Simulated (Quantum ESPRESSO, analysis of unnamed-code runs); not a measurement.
Entries from a set of simulations; values are calculated unless marked as measured.

Si (Fd-3m):B_Si-H (0), modes by finite differences (Quantum ESPRESSO). The cell holds 65 atoms: 63 Si, 1 B and 1 H. Cell: a = 10.939 Å, b = 10.939 Å, c = 10.939 Å, α = 90.0°, β = 90.0°, γ = 90.0°. It derives from Si. Nearest the centre at fractional (0.438, 0.438, 0.562): H65 at 0.16 Å, Si16 at 1.47 Å, B57 at 1.50 Å, Si61 at 2.82 Å, Si23 at 2.82 Å, Si38 at 2.82 Å, Si42 at 3.05 Å, Si27 at 3.05 Å. The calculation used Quantum ESPRESSO plane-wave DFT, PBE, JTH 2.0 PBE potentials; relaxation of all atoms of a defect supercell at fixed charge in a uniform background (and 2 further levels or steps) in Quantum ESPRESSO 7.5 and analysis of the unnamed code runs 0.2.0, with cutoff 544.228 eV, 136 bands, potential files Si: Si.GGA_PBE-JTH.UPF, H: H.GGA_PBE-JTH.UPF, B: B.GGA_PBE-JTH.UPF, valence Si: 4.0, H: 1.0, B: 3.0 e, potential kinds Si: paw, H: paw, B: paw in one of its runs. The atoms displaced is 6, the highest modes are 1872, 638 (2 modes), 537, 390 cm⁻¹ and the highest mode lies on are H65, share 0.98. It took 37 runs, 30 min in all on 4 MPI ranks of AMD EPYC 7B13 (Zen 3), shared host (the runs of this entry). The highest mode lies at 1872 cm⁻¹, with a share of 0.98 on H65. In the relaxed cell the nearest neighbours of H65 are B57 at 1.34 Å, Si16 at 1.63 Å and Si61 at 2.71 Å. The program's warnings: negative rho. Limits: harmonic modes at zero temperature, one cell at the zone centre, and PBE's own bond lengths, which move frequencies by a few per cent; hydrogen in a bridge or a short hydrogen bond is strongly anharmonic, and modes on the outer displaced atoms depend on the cut.

[Hosts, paths, dates, database ids (printed as entryN), source tags and the programs' standing remarks are cut or masked in the printed files.]
